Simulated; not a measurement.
**Slab bands of 1T-HfTe2, 3 layers**

Wanted: the bands of 1T-HfTe2, 3 layers, and its levels against the vacuum.

Program: an electronic-structure code. Level of theory: plane-wave DFT, PBEsol-D3(BJ), built-in PAW, in the first sound run; inputs show where later runs differ. Results are calculated unless marked as measured.

**1. Starting point**

The cell holds 9 atoms: 6 Te and 3 Hf. Cell: a = 3.970 Å, b = 3.970 Å, c = 66.979 Å, α = 90.0°, β = 90.0°, γ = 120.0°. Vacuum lies along c.

**2. Relaxation**

The starting cell is a guess, so the in-plane lattice and the atoms are relaxed first, with the slab cut off from its images along the normal.

input.yaml reads:

```yaml
crystal:
  lattice:
    - [3.97, 0.0, 0.0]
    - [-1.985, 3.438120853, 0.0]
    - [0.0, 0.0, 66.9794419922]
  atoms:
    - { symbol: Te, position: [0.6666666667, 0.3333333333, 0.3657838774] }
    - { symbol: Hf, position: [0.0, 0.0, 0.3940996353] }
    - { symbol: Te, position: [0.3333333333, 0.6666666667, 0.4224153933] }
    - { symbol: Te, position: [0.6666666667, 0.3333333333, 0.4716842421] }
    - { symbol: Hf, position: [0.0, 0.0, 0.5] }
    - { symbol: Te, position: [0.3333333333, 0.6666666667, 0.5283157579] }
    - { symbol: Te, position: [0.6666666667, 0.3333333333, 0.5775846067] }
    - { symbol: Hf, position: [0.0, 0.0, 0.6059003647] }
    - { symbol: Te, position: [0.3333333333, 0.6666666667, 0.6342161226] }
  periodic: [true, true, false]
kpoints:
  mp_grid: { grid: [12, 12, 1] }
hamiltonian:
  xc: pbesol
  dispersion: d3bj
scf:
  occupations: { method: fermi_dirac, width: 0.1 }
  convergence: { dr2_threshold: 1.0e-09 }
relax:
  f_tol: 0.01
  max_steps: 60
  cell: {}
output:
  write_potential: true
  write_density: true
  volumetric_format: npy
```

On the command line:

```sh
$ dft run input.yaml --threads 4 --pin off --max-ram 6144MiB --backend cpu --events-out ev --progress --plain --runs-dir out
```

Numbers of over 12 decimals in the logs are rounded to 6 here.

What it wrote:

```text
Warning: relax.cell: scf.convergence.dr2_threshold = 1e-9 eV is looser than the 1.14964673836e-10 eV advised for a relaxation that steers and ends on the stress (1e-10 eV for each atom of the cell: 9, times the square of relax.cell.stress_2d_tol = 0.05 N/m over 28.0 Å (the atoms' height at the walk's start and 5 Å past either face), 1.787e-2 GPa, over a crystal's default 0.05). What an SCF threshold leaves in a stress goes as its square root, and in the free energy as the threshold itself, and one threshold admits the most on a small cell: [figures from the program's tests cut] Set scf.convergence.dr2_threshold to 1.14964673836e-10 eV or tighter. [rest of the remark cut]
Engine: dft, aarch64-unknown-linux-gnu
Pseudopotentials: kind: paw
Pseudopotential: Te, paw, valence charge 16, recommended cutoff 420 eV (normal), Te.paw
Pseudopotential: Hf, paw, valence charge 26, recommended cutoff 420 eV (normal), Hf.paw
Functional definition: PBEsol
  exchange = pbesol_x
  correlation = pbesol_c
Crystal: 9 atoms, lattice volume = 914.225 Å³
Basis set: ecut = 420 eV, 18055 PW (Γ), exchange–correlation on 54×54×900 points (8 copies of the dense FFT grid, shifted against one another)
Bands: 105, of which v1, the nominal top of the filled ones, is band 87 counted from 1 (86 counted from 0)
Symmetry: 12 space group operations
Space group: P-3m1 (ITA 164), of the structure as read, at distance tolerance 9.7e-5 Å
k-points: 19 of 144
Non-local potential: Te, projectors of the file, l = 0: 2, l = 1: 2, l = 2: 2, l = 3: 2
Non-local potential: Hf, projectors of the file, l = 0: 3, l = 1: 2, l = 2: 2, l = 3: 3
PAW form: soft (Blöchl's): semilocal exchange-correlation on the pseudo side does not see the compensation charge
PAW frozen core: Te, regenerated for the run's functional, and the local potential with it (the file was generated under x = pbe(κ = 0.804, μ = 0.219515), c = pbe(β = 0.066725))
PAW frozen core: Hf, regenerated for the run's functional, and the local potential with it (the file was generated under x = pbe(κ = 0.804, μ = 0.219515), c = pbe(β = 0.066725))
PAW one-centre angular grid: Te, 590 points (default); XC on 64 Gauss nodes
PAW one-centre angular grid: Hf, 590 points (default); XC on 64 Gauss nodes
Initial density: superposition of atomic densities (neutral atoms: chi_scale 0, normalization atom), corrected by the library's trained network
Initial wavefunctions: pseudopotential atomic-orbital guess
Functional: x = pbesol(κ = 0.804, μ = 0.123457), c = pbesol(β = 0.046)
SCF iter   1: F=—  HF=-88212.863366 eV  |F-HF|=—  |Δ(HF+E_count)|=         —  Δρ=1.52e-3  dr2=3.29e-2  ethr=1.77e-3  ⟨swp⟩=11.2  Hψ=10737  notcnv=0  defer=11
preconditioner: auto → LDOS  [metal: Δε(μ)=0.050 eV  Ē_g=11.204 eV  σ=0.100 eV  W_gap=0.12  n_scr=170 (ndim 8)  ℏωp=11.7 eV  f_vac=0.678  D(μ)=2.40/eV (n_scr^D=14)  β→1.0]
SCF iter   2: F=—  HF=-88212.866349 eV  |F-HF|=—  |Δ(HF+E_count)|=   2.98e-3  Δρ=9.58e-4  dr2=1.60e-2  ethr=1.89e-5  ⟨swp⟩=3.8  Hψ=4701  notcnv=0  defer=35
SCF iter   3: F=—  HF=-88212.860014 eV  |F-HF|=—  |Δ(HF+E_count)|=   6.33e-3  Δρ=2.11e-4  dr2=6.69e-4  ethr=9.18e-6  ⟨swp⟩=3.0  Hψ=4057  notcnv=0  defer=35
SCF iter   4: F=—  HF=-88212.859910 eV  |F-HF|=—  |Δ(HF+E_count)|=   1.04e-4  Δρ=7.21e-5  dr2=1.84e-4  ethr=3.85e-7  ⟨swp⟩=3.0  Hψ=4285  notcnv=0  defer=35
SCF iter   5: F=—  HF=-88212.859888 eV  |F-HF|=—  |Δ(HF+E_count)|=   2.21e-5  Δρ=1.90e-5  dr2=1.01e-5  ethr=1.06e-7  ⟨swp⟩=3.2  Hψ=3948  notcnv=0  defer=35
SCF iter   6: F=—  HF=-88212.859984 eV  |F-HF|=—  |Δ(HF+E_count)|=   9.63e-5  Δρ=6.44e-6  dr2=3.40e-7  ethr=5.79e-9  ⟨swp⟩=3.0  Hψ=3146  notcnv=0  defer=33
SCF iter   7: F=—  HF=-88212.859985 eV  |F-HF|=—  |Δ(HF+E_count)|=   5.99e-7  Δρ=2.61e-6  dr2=9.62e-8  ethr=1.95e-10  ⟨swp⟩=3.3  Hψ=4517  notcnv=0  defer=31
SCF iter   8: F=—  HF=-88212.859985 eV  |F-HF|=—  |Δ(HF+E_count)|=   3.09e-7  Δρ=8.02e-7  dr2=7.78e-9  ethr=5.53e-11  ⟨swp⟩=2.9  Hψ=3873  notcnv=0  defer=30
SCF iter   9: F=-88212.859985 eV  HF=-88212.859985 eV  |F-HF|=1.94e-8  |Δ(HF+E_count)|=   6.50e-8  Δρ=2.81e-7  dr2=6.84e-10  ethr=1.00e-12  ⟨swp⟩=11.9  Hψ=14160  notcnv=0
SCF 1 converged in 9 iterations: F = -88212.859985 eV  dr2 = 6.84e-10
  greatest PAW one-centre occupation: 0.998 electrons in one spin orbital (limit 2), on the Hf atom at site 7 (counted from 0), in its partial waves of l = 3
relax step   1: F+E_penalty+E_count = -88212.85998533 eV  Δ(F+E_penalty+E_count) = +0.000e0 eV  max|allowed force component| = 1.342e0 eV/Å  Δτ_max = 0.0000 Å  P = -14.988 N/m  Ω = 914.225 Å³  fix = [c, alpha, beta]  reactions: c +0.000 N/m  (9 SCF iters, accepted)
Crystal: 9 atoms, lattice volume = 878.138 Å³
Basis set: ecut = 420 eV, 17359 PW (Γ), exchange–correlation on 54×54×900 points (8 copies of the dense FFT grid, shifted against one another)
Initial density: handed on by an earlier stage of this run
Initial wavefunctions: those handed on with the density
iter 1 solved again at ethr=6.07e-4 eV; its pass at ethr=3.10e-3 eV (dr2=1.06e0 eV) is discarded
SCF iter   1: F=—  HF=-88213.780126 eV  |F-HF|=—  |Δ(HF+E_count)|=         —  Δρ=5.49e-3  dr2=1.07e0  ethr=6.07e-4  ⟨swp⟩=3.4  Hψ=10650  notcnv=0  defer=1
preconditioner: auto → LDOS  [metal: Δε(μ)=0.004 eV  Ē_g=11.526 eV  σ=0.100 eV  W_gap=0.01  n_scr=158 (ndim 8)  ℏωp=11.9 eV  f_vac=0.684  D(μ)=2.34/eV (n_scr^D=14)  β→1.0]
SCF iter   2: F=—  HF=-88213.909899 eV  |F-HF|=—  |Δ(HF+E_count)|=   1.30e-1  Δρ=5.82e-3  dr2=1.84e0  ethr=6.07e-4  ⟨swp⟩=5.8  Hψ=5121  notcnv=0  defer=25
SCF iter   3: F=—  HF=-88213.610472 eV  |F-HF|=—  |Δ(HF+E_count)|=   2.99e-1  Δρ=1.16e-3  dr2=5.23e-2  ethr=6.07e-4  ⟨swp⟩=3.9  Hψ=3630  notcnv=0  defer=62
SCF iter   4: F=—  HF=-88213.602766 eV  |F-HF|=—  |Δ(HF+E_count)|=   7.71e-3  Δρ=1.87e-4  dr2=2.66e-4  ethr=3.01e-5  ⟨swp⟩=3.0  Hψ=3480  notcnv=0  defer=64
SCF iter   5: F=—  HF=-88213.602939 eV  |F-HF|=—  |Δ(HF+E_count)|=   1.73e-4  Δρ=8.47e-5  dr2=1.12e-4  ethr=1.53e-7  ⟨swp⟩=3.9  Hψ=5016  notcnv=0  defer=61
SCF iter   6: F=—  HF=-88213.602930 eV  |F-HF|=—  |Δ(HF+E_count)|=   8.22e-6  Δρ=2.62e-5  dr2=2.24e-5  ethr=6.44e-8  ⟨swp⟩=2.8  Hψ=4084  notcnv=0  defer=61
SCF iter   7: F=—  HF=-88213.602909 eV  |F-HF|=—  |Δ(HF+E_count)|=   2.10e-5  Δρ=1.03e-5  dr2=2.05e-6  ethr=1.29e-8  ⟨swp⟩=3.1  Hψ=3786  notcnv=0  defer=61
SCF iter   8: F=—  HF=-88213.603006 eV  |F-HF|=—  |Δ(HF+E_count)|=   9.68e-5  Δρ=2.91e-6  dr2=1.50e-7  ethr=1.18e-9  ⟨swp⟩=2.8  Hψ=4197  notcnv=0  defer=61
[...]
relax step   4: F+E_penalty+E_count = -88213.95659116 eV  Δ(F+E_penalty+E_count) = -1.115e-1 eV  max|allowed force component| = 1.021e-1 eV/Å  Δτ_max = 0.1953 Å  P = -0.076 N/m  Ω = 826.897 Å³  energy of the carried Pulay correction = +4.986e-3 eV  fix = [c, alpha, beta]  reactions: c -0.000 N/m  (10 SCF iters, accepted)
[...]
relax step   5: F+E_penalty+E_count = -88214.02495801 eV  Δ(F+E_penalty+E_count) = -6.837e-2 eV  max|allowed force component| = 7.836e-2 eV/Å  Δτ_max = 0.1956 Å  P = +0.029 N/m  Ω = 826.842 Å³  energy of the carried Pulay correction = +4.989e-3 eV  fix = [c, alpha, beta]  reactions: c +0.000 N/m  (10 SCF iters, accepted)
[...]
relax step   6: F+E_penalty+E_count = -88214.04358281 eV  Δ(F+E_penalty+E_count) = -1.862e-2 eV  max|allowed force component| = 5.374e-2 eV/Å  Δτ_max = 0.1932 Å  P = +0.215 N/m  Ω = 831.897 Å³  energy of the carried Pulay correction = +4.683e-3 eV  fix = [c, alpha, beta]  reactions: c +0.000 N/m  (10 SCF iters, accepted)
[...]
relax step   7: F+E_penalty+E_count = -88214.04559052 eV  Δ(F+E_penalty+E_count) = -2.008e-3 eV  max|allowed force component| = 2.037e-2 eV/Å  Δτ_max = 0.0359 Å  P = +0.102 N/m  Ω = 834.568 Å³  energy of the carried Pulay correction = +4.521e-3 eV  fix = [c, alpha, beta]  reactions: c +0.000 N/m  (8 SCF iters, accepted)
[...]
relax step   8: F+E_penalty+E_count = -88214.04565511 eV  Δ(F+E_penalty+E_count) = -6.459e-5 eV  max|allowed force component| = 1.027e-3 eV/Å  Δτ_max = 0.0016 Å  P = +0.007 N/m  Ω = 834.644 Å³  energy of the carried Pulay correction = +4.517e-3 eV  fix = [c, alpha, beta]  reactions: c +0.000 N/m  (6 SCF iters, accepted)
Initial wavefunctions: pseudopotential atomic-orbital guess (no wavefunctions were taken with the density)
iter 1 solved again at ethr=5.94e-7 eV; its pass at ethr=3.10e-3 eV (dr2=1.03e-3 eV) is discarded
SCF iter   1: F=—  HF=-88214.041098 eV  |F-HF|=—  |Δ(HF+E_count)|=         —  Δρ=4.76e-5  dr2=2.63e-6  ethr=5.94e-7  ⟨swp⟩=6.7  Hψ=18885  notcnv=0  defer=1
preconditioner: auto → LDOS  [metal: Δε(μ)=0.075 eV  Ē_g=11.541 eV  σ=0.100 eV  W_gap=0.19  n_scr=158 (ndim 8)  ℏωp=12.2 eV  f_vac=0.699  D(μ)=2.57/eV (n_scr^D=14)  β→1.0]
SCF iter   2: F=—  HF=-88214.041192 eV  |F-HF|=—  |Δ(HF+E_count)|=   9.36e-5  Δρ=4.21e-5  dr2=1.16e-5  ethr=1.51e-9  ⟨swp⟩=4.5  Hψ=6248  notcnv=0
SCF iter   3: F=—  HF=-88214.041171 eV  |F-HF|=—  |Δ(HF+E_count)|=   2.11e-5  Δρ=1.40e-5  dr2=2.97e-6  ethr=1.51e-9  ⟨swp⟩=3.8  Hψ=4892  notcnv=0
SCF iter   4: F=—  HF=-88214.041170 eV  |F-HF|=—  |Δ(HF+E_count)|=   1.01e-6  Δρ=2.47e-6  dr2=1.88e-7  ethr=1.51e-9  ⟨swp⟩=2.8  Hψ=4311  notcnv=0
SCF iter   5: F=—  HF=-88214.041170 eV  |F-HF|=—  |Δ(HF+E_count)|=   5.25e-8  Δρ=6.09e-7  dr2=3.06e-9  ethr=1.08e-10  ⟨swp⟩=4.1  Hψ=4745  notcnv=0
iter 6 met the thresholds in force, and the SCF goes on: an eigenvalue changes by 2.99 meV, over its tolerance of 1.04 meV (output.eigenvalues, Limitations)
SCF iter   6: F=-88214.041170 eV  HF=-88214.041170 eV  |F-HF|=1.89e-9  |Δ(HF+E_count)|=   6.81e-9  Δρ=2.20e-7  dr2=1.77e-10  ethr=1.00e-12  ⟨swp⟩=20.9  Hψ=18295  notcnv=0
SCF iter   7: F=-88214.041170 eV  HF=-88214.041170 eV  |F-HF|=1.19e-9  |Δ(HF+E_count)|=   2.82e-9  Δρ=4.77e-8  dr2=2.43e-11  ethr=1.00e-12  ⟨swp⟩=8.9  Hψ=12146  notcnv=0
SCF 9 converged in 7 iterations: F = -88214.041170 eV  dr2 = 2.43e-11
  greatest PAW one-centre occupation: 0.998 electrons in one spin orbital (limit 2), on the Te atom at site 5 (counted from 0), in its partial waves of l = 2
relax step   9: F+E_penalty+E_count = -88214.04116952 eV  Δ(F+E_penalty+E_count) = +4.486e-3 eV  max|allowed force component| = 1.259e-3 eV/Å  Δτ_max = 0.0000 Å  P = -0.004 N/m  Ω = 834.644 Å³  fix = [c, alpha, beta]  reactions: c -0.000 N/m  stress off target by 4.17e-3 N/m on what of the cell is left free  SCF on the basis re-selected at this cell (its energy is not comparable with the rows above)  (7 SCF iters)
basis re-selected at this cell: Δ(F+E_penalty+E_count) = +4.486e-3 eV, ΔP = -0.012 N/m vs the last step (what re-selecting the basis moved, of the pressure what is left beyond the Pulay correction that the steps carried, after the strain that the cell walked since its last selection, with what the two solves' SCF thresholds leave and, on support functions, any second-order correction that the steps lacked; it is no m [...]
SCF converged after 7 iterations
an eigenvalue changed by more than its tolerance at an iteration that met the thresholds in force, so the SCF went on 1 time: the last check found none over its tolerance
Free energy (F): -88214.041170 eV
Harris-Foulkes:  -88214.041170 eV  (|F-HF|=1.19e-9)
Internal energy: -88213.954622 eV  (E = F + TS)
E sigma→0 (E₀):  -88213.997896 eV
Entropy (-TS):   -0.086548 eV (-9.616 meV/atom)
Fermi energy:    -4.779319 eV
--- Per-component energies (eV) ---
  E_band       = -4703.376325
  E_kinetic    = 2361.075175
  E_local      = -2328989.125081  (includes V_loc(G=0)·N_el)
  E_nonlocal   = -5561.407065
  E_hartree    = 1163466.110087
  E_xc         = -1636.451204
  E_vxc        = -1427.340862  (∫ρ·V_xc dr)
  E_paw        = -47929.217363  (= ΣΔE_a)
  E_vpaw       = 1981.202953  (= ΣTr[D̂ρ^β])
  E_aug_tail   = -0.001151  (compensation charges beyond the density's cutoff)
  E_ewald      = 1130072.846497
  E_disp       = -3.786682  (pairwise vdW)
  E_core_change = 6.002166  (= ΣΔE_core)
  E_smearing   = -0.086548  (= −TS)
  E_closure    = 0.000000  (closes the sum)
  Σ components = -88214.041170   (vs F -88214.041170, Δ=0.00e0)
--- Forces (eV/Å), atoms counted from 1 ---
  atom   1  Te    -0.00000000    -0.00000000    -0.00026772
  atom   2  Hf     0.00000000     0.00000000    -0.00054735
  atom   3  Te     0.00000000     0.00000000     0.00078029
  atom   4  Te     0.00000000    -0.00000000    -0.00125922
  atom   5  Hf     0.00000000     0.00000000     0.00000000
  atom   6  Te     0.00000000     0.00000000     0.00125922
  atom   7  Te     0.00000000    -0.00000000    -0.00078029
  atom   8  Hf    -0.00000000    -0.00000000     0.00054735
  atom   9  Te    -0.00000000     0.00000000     0.00026772
  max |Σ_I F_I| component: 2.31e-18 eV/Å
--- 2D stress c σ (N/m, compression-positive) ---
       -0.004174      -0.000000      -0.000000
       -0.000000      -0.004174      -0.000000
       -0.000000      -0.000000      -0.000000
  P = ½ c Tr σ = -0.0042 N/m
--- Band table (eV; the first three rows and the last of 19) ---
  k-point 0: bands = [... 83 lower, -4.0907, -4.0535, -4.0535, -3.9227, -3.9227, -3.6788, -3.6788, -3.6342, ... 14 higher]
  k-point 1: bands = [... 83 lower, -4.8603, -4.7416, -4.5227, -4.4070, -4.0166, -3.6779, -3.6463, -3.3192, ... 14 higher]
  k-point 2: bands = [... 83 lower, -5.2835, -5.1367, -5.0497, -4.9227, -4.1897, -3.9697, -3.8987, -3.1484, ... 14 higher]
  k-point 18: bands = [... 83 lower, -7.0392, -7.0392, -6.8370, -6.8370, -2.9788, -2.9788, -2.8916, -2.8022, ... 14 higher]
  the weakly bound empty levels are not read free of the cell's end (no_gap_told)
--- Relaxed structure (8 steps of the walk, 8 accepted, 1 SCFs on fresh bases) ---
  F+E_penalty+E_count = -88214.04116952 eV   max|allowed force component| = 1.259e-3 eV/Å   (the final SCF, on the basis selected at the relaxed cell)
  cell:  # Å, volume = 834.6435 Å³
    - [3.793276, 0.0, 0]
    - [-1.896638, 3.285073, 0]
    - [0, 0, 66.9794419922]
  atoms:
    - { symbol: Te, position: [0.666667, 0.333333, 0.376951] }
    - { symbol: Hf, position: [0, 0, 0.404075] }
    - { symbol: Te, position: [0.333333, 0.666667, 0.430989] }
    - { symbol: Te, position: [0.666667, 0.333333, 0.473090] }
    - { symbol: Hf, position: [0, 0, 0.5] }
    - { symbol: Te, position: [0.333333, 0.666667, 0.526910] }
    - { symbol: Te, position: [0.666667, 0.333333, 0.569011] }
    - { symbol: Hf, position: [0, 0, 0.595925] }
    - { symbol: Te, position: [0.333333, 0.666667, 0.623049] }
```

Elapsed: 9.8 min, on 4 threads of Arm Neoverse N1, shared host; peak memory 2.9 GiB; 39 min of CPU time.

The steps of the relaxation:

```tsv
step	energy less that of the first step (eV)	largest force component (eV/Å)	volume (Å³)
1	0.0000	1.3424	914.23
2	-0.7430	0.5562	878.14
3	-0.9851	0.1206	846.55
4	-1.0966	0.1021	826.90
5	-1.1650	0.0784	826.84
6	-1.1836	0.0537	831.90
7	-1.1856	0.0204	834.57
8	-1.1857	0.0010	834.64
9*	-1.1812	0.0013	834.64
```

Relaxation steps marked * repeat the geometry before them on a plane-wave basis chosen anew for their cell, so energy and pressure can jump there.

Forces are held to the 12 operations that the run works with; a distortion that breaks them can't arise in this run.

```tsv
cell as run	before	after	change
a (Å)	3.970	3.793	-4.5 %
b (Å)	3.970	3.793	-4.5 %
```

The atoms that moved most (Å, along periodic axes as changes of fractional coordinates times the final cell, across vacuum about the mean position):

```tsv
atom	dx	dy	dz	length
Te1	0.000	0.000	0.748	0.748
Te9	0.000	0.000	-0.748	0.748
Hf8	0.000	0.000	-0.668	0.668
Hf2	0.000	0.000	0.668	0.668
Te3	0.000	0.000	0.574	0.574
Te7	0.000	0.000	-0.574	0.574
Te4	0.000	0.000	0.094	0.094
Te6	0.000	0.000	-0.094	0.094
```

Numbers from this step:

```
energy at zero smearing : -88213.9979 eV
```

The lattice constant a goes from 3.970 to 3.793 Å.

(Continued in part 2 of 3.)

[Logs are printed without paths, hosts, clocks, repeated set-up lines and the standing remarks that a program may print on its own settings, such as how far it seeks lower states.]

[Hosts, paths, dates, database ids (printed as entryN), source tags and the programs' standing remarks are cut or masked in the printed files.]

[Maps of the electrostatic potential energy from the program leave out the sawtooth potential of an applied field or a dipole correction, so their vacuum need not be flat; planar profiles and work functions include it.]
